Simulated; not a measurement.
# G0W0 on several functionals: Rb2CoAgF6 (Fm-3m)

Aim: G0W0 for Rb2CoAgF6 (Fm-3m) on several starting functionals, at one mesh, band count and screening cutoff.

Method: G0W0 on several functionals, plane waves, PAW.

In doubt: one-shot GW on d or f shells is unsure, so the values of those runs are not to be relied on.

## (1) The structure

Symmetry: Fm-3m, No. 225, cubic system. The conventional cell has a = 8.604 Å, b = 8.604 Å, c = 8.604 Å, α = 90.00°, β = 90.00°, γ = 90.00°. Nearest to Rb lie 12 F at 3.05 Å. Nearest to Co lie 6 F at 1.90 Å. Nearest to Ag lie 6 F at 2.41 Å. F has 1 Co at 1.90 Å and 1 Ag at 2.41 Å and 4 Rb at 3.05 Å nearest. Farther neighbours and most contacts between anions are not listed.

The cell and positions are those that the Materials Project relaxed with its own functionals (PBE, PBE+U or r2SCAN), kept fixed.

## (2) G0W0 on PBE

G0W0 replaces the xc potential by the self-energy, built once from these orbitals. Only a window of levels is corrected, while the sums run over the empty bands that the input names. This step takes PAW set soft_1 files.

This step: G0W0 on PBE, plane waves, PAW; PAW set soft_1.

Input file input.yaml:

```yaml
crystal:
  lattice:
    - [0.0, 4.3018226235, 4.3018226235]
    - [4.3018226235, 0.0, 4.3018226235]
    - [4.3018226235, 4.3018226235, 0.0]
  atoms:
    - { symbol: Rb, position: [0.25, 0.25, 0.25] }
    - { symbol: Rb, position: [0.75, 0.75, 0.75] }
    - { symbol: Co, position: [0.0, 0.0, 0.0] }
    - { symbol: Ag, position: [0.5, 0.5, 0.5] }
    - { symbol: F, position: [0.220346, 0.220346, 0.779654] }
    - { symbol: F, position: [0.220346, 0.779654, 0.779654] }
    - { symbol: F, position: [0.779654, 0.779654, 0.220346] }
    - { symbol: F, position: [0.220346, 0.779654, 0.220346] }
    - { symbol: F, position: [0.779654, 0.220346, 0.779654] }
    - { symbol: F, position: [0.779654, 0.220346, 0.220346] }
kpoints:
  mp_grid: { grid: [4, 4, 4] }
hamiltonian:
  xc: pbe
  pseudopotentials: { kind: paw, paw: { folder: soft_1 } }
scf:
  occupations: { method: fixed }
gw:
  n_empty_bands: 873
  ecut_chi: 180.0
  qp_bands: [v3, c3]
  qp_kpoints: band_edges
  screening: { model: contour_deformation }
```

On the command line:

```
> dft run input.yaml --threads 2 --pin off --max-ram 92160MiB --backend cuda --events-out ev --progress --plain --runs-dir out --devices 1 --max-vram 13GiB
```

Numbers of over 12 decimals in the logs are rounded to 6 here.

The log of the run:

```text
GPUs: using 1 of 1 available (devices: 1).
Engine: dft, x86_64-unknown-linux-gnu
Pseudopotentials: kind: paw
Pseudopotential: Rb, paw, valence charge 9, recommended cutoff 420 eV (normal), soft_1/Rb.paw
Pseudopotential: Co, paw, valence charge 17, recommended cutoff 420 eV (normal), soft_1/Co.paw
Pseudopotential: Ag, paw, valence charge 19, recommended cutoff 420 eV (normal), soft_1/Ag.paw
Pseudopotential: F, paw, valence charge 7, recommended cutoff 420 eV (normal), soft_1/F.paw
Functional definition: PBE
  parameter kappa = 0.804
  parameter beta = 0.066725
  exchange = pbe_x(kappa = kappa, mu = beta*pi^2/3)
  correlation = pbe_c(beta = beta)
device memory: the entry about to start is reckoned to put 2.8 GiB on a device that reports 43.0 GiB free (of which the cap on the GPU budget leaves the run 13.0 GiB)
GPU FFT provider: cuFFT
GPU libraries: cuBLAS 13.8.2, cuFFT 12.4.0, cuSOLVER 12.3.4
Crystal: 10 atoms, lattice volume = 159.216 Å³
Basis set: ecut = 420 eV, 3119 PW (Γ)
Bands: 58, of which v1, the nominal top of the filled ones, is band 48 counted from 1 (47 counted from 0)
Symmetry: 48 space group operations
Space group: Fm-3m (ITA 225), of the structure as read, at distance tolerance 5.4e-5 Å
k-points: 8 of 64
Non-local potential: Rb, projectors of the file, l = 0: 3, l = 1: 2, l = 2: 2
Non-local potential: Co, projectors of the file, l = 0: 3, l = 1: 2, l = 2: 3, l = 3: 1
Non-local potential: Ag, projectors of the file, l = 0: 3, l = 1: 2, l = 2: 2, l = 3: 1
Non-local potential: F, projectors of the file, l = 0: 2, l = 1: 2, l = 2: 1
PAW form: soft (Blöchl's): semilocal exchange-correlation on the pseudo side does not see the compensation charge
PAW one-centre angular grid: Rb, 110 points (default); XC on 64 Gauss nodes
PAW one-centre angular grid: Co, 590 points (default); XC on 64 Gauss nodes
PAW one-centre angular grid: Ag, 590 points (default); XC on 64 Gauss nodes
PAW one-centre angular grid: F, 110 points (default); XC on 64 Gauss nodes
Initial density: superposition of atomic densities (chi_scale 0.1, normalization cell, long waves kept (reshape's long-wave potential 0.02 eV rms))
Initial wavefunctions: pseudopotential atomic-orbital guess
GPU buffer pool allocated for 91125 grid points (all kernels)
GPU transforms: local potential and band sums: pruned to the plane-wave sphere, on 45×45×45
Functional: x = pbe(κ = 0.804, μ = 0.219515), c = pbe(β = 0.066725)
SCF iter   1: F=—  HF=-24130.640713 eV  |F-HF|=—  |Δ(HF+E_count)|=         —  Δρ=3.55e-1  dr2=1.63e2  ethr=3.10e-3  ⟨swp⟩=5.0  Hψ=1456  notcnv=0  defer=63
preconditioner: auto → Resta (q_TF=auto, 2.508 Å⁻¹)  ε∞=4.9  [insulator: Δε(μ)=0.163 eV  Ē_g=13.010 eV  n_scr=50 (ndim 8)  ℏωp=25.7 eV  f_vac=0.025  ε∞_Penn≈4.9]
SCF iter   2: F=—  HF=-24152.881802 eV  |F-HF|=—  |Δ(HF+E_count)|=    2.22e1  Δρ=6.12e-1  dr2=5.80e2  ethr=3.10e-3  ⟨swp⟩=5.6  Hψ=1571  notcnv=0  defer=57  recentre
SCF iter   3: F=—  HF=-24107.981648 eV  |F-HF|=—  |Δ(HF+E_count)|=    4.49e1  Δρ=8.51e-2  dr2=1.02e1  ethr=3.10e-3  ⟨swp⟩=3.0  Hψ=1360  notcnv=0  defer=62
SCF iter   4: F=—  HF=-24106.396243 eV  |F-HF|=—  |Δ(HF+E_count)|=    1.59e0  Δρ=3.64e-2  dr2=1.65e0  ethr=3.10e-3  ⟨swp⟩=2.1  Hψ=646  notcnv=0  defer=64
SCF iter   5: F=—  HF=-24106.118834 eV  |F-HF|=—  |Δ(HF+E_count)|=   2.77e-1  Δρ=2.12e-2  dr2=4.92e-1  ethr=1.72e-3  ⟨swp⟩=2.0  Hψ=816  notcnv=0  defer=64
SCF iter   6: F=—  HF=-24106.098937 eV  |F-HF|=—  |Δ(HF+E_count)|=   1.99e-2  Δρ=8.01e-3  dr2=9.29e-2  ethr=5.13e-4  ⟨swp⟩=2.0  Hψ=576  notcnv=0  defer=64
SCF iter   7: F=—  HF=-24106.093902 eV  |F-HF|=—  |Δ(HF+E_count)|=   5.04e-3  Δρ=2.88e-3  dr2=1.74e-2  ethr=9.68e-5  ⟨swp⟩=2.0  Hψ=508  notcnv=0  defer=64
SCF iter   8: F=—  HF=-24106.092439 eV  |F-HF|=—  |Δ(HF+E_count)|=   1.46e-3  Δρ=1.11e-3  dr2=1.93e-3  ethr=1.81e-5  ⟨swp⟩=2.0  Hψ=484  notcnv=0  defer=64
SCF iter   9: F=—  HF=-24106.091937 eV  |F-HF|=—  |Δ(HF+E_count)|=   5.02e-4  Δρ=6.85e-4  dr2=4.82e-4  ethr=2.01e-6  ⟨swp⟩=2.0  Hψ=722  notcnv=0  defer=63
SCF iter  10: F=—  HF=-24106.091791 eV  |F-HF|=—  |Δ(HF+E_count)|=   1.45e-4  Δρ=2.39e-4  dr2=8.25e-5  ethr=5.02e-7  ⟨swp⟩=2.0  Hψ=844  notcnv=0  defer=52
SCF iter  11: F=—  HF=-24106.091790 eV  |F-HF|=—  |Δ(HF+E_count)|=   1.80e-6  Δρ=1.17e-4  dr2=1.70e-5  ethr=8.59e-8  ⟨swp⟩=2.4  Hψ=594  notcnv=0  defer=31
SCF iter  12: F=—  HF=-24106.091791 eV  |F-HF|=—  |Δ(HF+E_count)|=   1.66e-6  Δρ=5.79e-5  dr2=3.83e-6  ethr=1.77e-8  ⟨swp⟩=2.0  Hψ=652  notcnv=0  defer=36
SCF iter  13: F=—  HF=-24106.091791 eV  |F-HF|=—  |Δ(HF+E_count)|=   2.26e-7  Δρ=1.48e-5  dr2=3.00e-7  ethr=3.99e-9  ⟨swp⟩=2.0  Hψ=644  notcnv=0  defer=37
SCF iter  14: F=-24106.091791 eV  HF=-24106.091791 eV  |F-HF|=4.35e-9  |Δ(HF+E_count)|=   7.39e-8  Δρ=2.17e-6  dr2=7.66e-9  ethr=1.04e-10  ⟨swp⟩=10.5  Hψ=1679  notcnv=0
SCF 1 converged in 14 iterations: F = -24106.091791 eV  dr2 = 7.66e-9
  greatest PAW one-centre occupation: 1.001 electrons in one spin orbital (limit 2), on the Ag atom at site 3 (counted from 0), in its partial waves of l = 0
device memory: the entry about to start is reckoned to put 3.5 GiB on a device that reports 42.0 GiB free (of which the cap on the GPU budget leaves the run 13.0 GiB)
NSCF: frozen V_eff on 8 k-points
the band table was solved once the SCF had ended and its energy, with any forces and stress, was formed, with the checks that follow a solve (1738 applications of the Hamiltonian). They found nothing against the state; the energy, forces and stress were not computed again (output.eigenvalues in the input reference)
device memory: the entry about to start is reckoned to put 4.5 GiB on a device that reports 42.1 GiB free (of which the cap on the GPU budget leaves the run 13.0 GiB)
NSCF: frozen V_eff on 8 k-points
G₀W₀ screening: q 1/8
[... further progress lines ...]
device memory: the entry about to start is reckoned to put 1.2 GiB on a device that reports 55.6 GiB free (of which the cap on the GPU budget leaves the run 13.0 GiB)
NSCF: frozen V_eff on 1 k-points
SCF converged after 14 iterations
Free energy (F): -24106.091791 eV
Harris-Foulkes:  -24106.091791 eV  (|F-HF|=4.35e-9)
Internal energy: -24106.091791 eV  (E = F + TS)
E sigma→0 (E₀):  -24106.091791 eV
Fermi energy:    5.607174 eV
--- Per-component energies (eV) ---
  E_band       = -1129.964291
  E_kinetic    = 2303.238737
  E_local      = -12587.257277  (includes V_loc(G=0)·N_el)
  E_nonlocal   = 1366.332485
  E_hartree    = 5262.239079
  E_xc         = -958.996399
  E_vxc        = -1167.390203  (∫ρ·V_xc dr)
  E_paw        = -12000.725790  (= ΣΔE_a)
  E_vpaw       = -1569.371439  (= ΣTr[D̂ρ^β])
  E_aug_tail   = 0.004489  (compensation charges beyond the density's cutoff)
  E_ewald      = -7490.927116
  E_smearing   = -0.000000  (= −TS)
  E_closure    = -0.000000  (closes the sum)
  Σ components = -24106.091791   (vs F -24106.091791, Δ=0.00e0)
--- Band table (eV; the first three rows and the last of 8) ---
  k-point 0: bands = [... 44 lower, 4.1514, 5.6072, 5.6072, 5.6072, 7.4653, 7.4653, 8.5035, 12.5471, ... 6 higher]
  k-point 1: bands = [... 44 lower, 4.4269, 5.5695, 5.5864, 5.5864, 7.2652, 7.2652, 9.0666, 12.1578, ... 6 higher]
  k-point 2: bands = [... 44 lower, 4.6949, 5.5241, 5.5635, 5.5635, 7.0497, 7.0497, 9.7123, 11.8927, ... 6 higher]
  k-point 7: bands = [... 44 lower, 4.4753, 5.5604, 5.5604, 5.6027, 6.7949, 7.1924, 10.3281, 12.6077, ... 6 higher]
--- G₀W₀: contour deformation, 8 samples at zero and on the imaginary axis and 3 off it, 64 q-points, 873 empty bands' worth ---
  eigenvalues of the whole cell's RPA ε∞ on this k-mesh (on a slab, of 1 + 4πα/V) = 3.5473, 3.5473, 3.5473; static W/v taken at q = 0 is 0.281904
  bands read: the sum over 921 bands ends inside a degenerate multiplet in 3 slots, whose members it reads at an even weight; the widest, k=0: bands 921 to 923 (counted from 1) at 1/3 each
  gw.qp_kpoints: band_edges: 8 of 8 stored k-points solved, in 1 pass; an edge of the gap read off the rows below is read off those points alone
  `?` marks the rows in doubt; gw_qp.tsv's column doubts and the gw_qp event give each row's grounds
    ik  band        ε_KS         Σx   Σc(E_QP)       V_xc       Z   E_QP_lin       E_QP  E_QP is
     0    46      5.6072   -41.9613     8.7022   -32.8810  0.5853     5.2170     5.2290  root ?
     0    47      5.6072   -41.9613     8.7022   -32.8810  0.5853     5.2170     5.2290  root ?
     0    48      5.6072   -41.9613     8.7022   -32.8810  0.5853     5.2170     5.2290  root ?
     0    49      7.4653   -25.4027    -6.4075   -32.9166  0.5925     8.7070     8.5718  root ?
     0    50      7.4653   -25.4027    -6.4075   -32.9166  0.5925     8.7070     8.5718  root ?
     0    51      8.5035    -7.8913    -4.2252   -12.7242  0.7727     9.1258     9.1111  root
     1    46      5.5695   -41.9765     8.7709   -32.8497  0.5807     5.2026     5.2135  root ?
     1    47      5.5864   -42.0143     8.7677   -32.8850  0.5821     5.2137     5.2249  root ?
     1    48      5.5864   -42.0143     8.7677   -32.8850  0.5821     5.2137     5.2249  root ?
     1    49      7.2652   -24.7735    -6.6197   -32.5654  0.6025     8.5711     8.4373  root ?
     1    50      7.2652   -24.7735    -6.6197   -32.5654  0.6025     8.5711     8.4373  root ?
     1    51      9.0666    -8.8585    -4.2952   -13.7622  0.7549     9.7126     9.6751  root
     2    46      5.5241   -41.9915     8.8577   -32.8062  0.5748     5.1868     5.1965  root ?
     2    47      5.5635   -42.0574     8.8322   -32.8826  0.5786     5.2106     5.2209  root ?
     2    48      5.5635   -42.0574     8.8322   -32.8826  0.5786     5.2106     5.2209  root ?
     2    49      7.0497   -24.0291    -7.0459   -32.3350  0.6096     8.4500     8.3096  root ?
     2    50      7.0497   -24.0291    -7.0459   -32.3350  0.6096     8.4500     8.3096  root ?
     2    51      9.7123    -9.6782    -4.3403   -14.8493  0.6515    10.2870    10.5430  root ?
     3    46      5.5857   -41.9540     8.7224   -32.8623  0.5831     5.2048     5.2164  root ?
     3    47      5.5870   -42.0819     8.8011   -32.9252  0.5813     5.2205     5.2313  root ?
     3    48      5.5870   -42.0819     8.8011   -32.9252  0.5813     5.2205     5.2313  root ?
     3    49      6.9340   -23.1591    -6.7327   -31.1308  0.6233     8.2952     8.1729  root ?
     3    50      7.4663   -25.4046    -6.4141   -32.9257  0.5922     8.7088     8.5734  root ?
     3    51      9.3336    -9.8904    -4.5634   -15.0389  0.6987     9.9632     9.9187  root
     4    46      5.5529   -41.9965     8.8025   -32.8484  0.5785     5.1968     5.2073  root ?
     4    47      5.5748   -42.1091     8.8352   -32.9286  0.5794     5.2191     5.2294  root ?
     4    48      5.5841   -42.1469     8.8415   -32.9582  0.5800     5.2266     5.2369  root ?
[...]
6    48      5.6028   -42.2175     8.8435   -33.0236  0.5813     5.2420     5.2523  root ?
     6    49      6.5387   -21.4740    -6.6233   -29.3679  0.6455     7.9080     7.8093  root
     6    50      7.4671   -25.4032    -6.4231   -32.9333  0.5919     8.7104     8.5742  root ?
     6    51     10.4044   -12.3254    -5.0836   -18.4463 -0.7694     9.4927    11.4417  root ?
     7    46      5.5604   -42.0532     8.8252   -32.8842  0.5786     5.2063     5.2166  root ?
     7    47      5.5604   -42.0532     8.8252   -32.8842  0.5786     5.2063     5.2166  root ?
     7    48      5.6027   -42.2180     8.8438   -33.0239  0.5813     5.2420     5.2523  root ?
     7    49      6.7949   -22.6302    -6.2577   -30.0875  0.6373     8.0932     7.9945  root
     7    50      7.1924   -24.5020    -6.7929   -32.4986  0.6046     8.5337     8.3960  root ?
     7    51     10.3281   -11.9129    -4.9633   -17.8926 -1.9167     8.4052    11.3445  root ?
```

It took 49 s on 1 × NVIDIA H100 80GB HBM3 (shared by 6 runs) with 2 threads of AMD EPYC 7R13 (Zen 3), shared host; peak memory 3.1 GiB.

This step gave:

* bands summed: 921
* RPA ε∞ on this mesh (eigenvalues): 3.547, 3.547, 3.547
* plane waves in the screening matrix: 893
* q-points in the mesh: 64
* G0W0 gap on the mesh: 2.557 eV
* k of the valence top: 0, -0.5, -0.5
* k of the conduction bottom: 0, -0.5, -0.5
* starting gap on the mesh: 0.9315 eV
* Z at the valence top: 0.5813
* Z at the conduction bottom: 0.6455
* least direct G0W0 gap on the computed points: 2.557 eV

The gap on the mesh goes from 0.93 eV to 2.56 eV, a correction of +1.63 eV. The program marks an edge row as in doubt. Between the two edge states, bare exchange in place of the xc potential would open the gap by 17.09 eV, and correlation takes back 15.47 eV.

[end of part 1 of 2]

[Paths, hosts, dates, memory and timing lines, banners, echoed tables and standing remarks are left out of the program output.]

[Logs are printed without paths, hosts, clocks, repeated set-up lines and the standing remarks that a program may print on its own settings, such as how far it seeks lower states.]

[Runs of the session that timed out or met a known fault of the program may be left out.]

[Cells called generated may have been cut or substituted from an entry of the Crystallography Open Database or the Materials Project.]

[Hosts, paths, dates, database ids (printed as entryN), source tags and the programs' standing remarks are cut or masked in the printed files.]
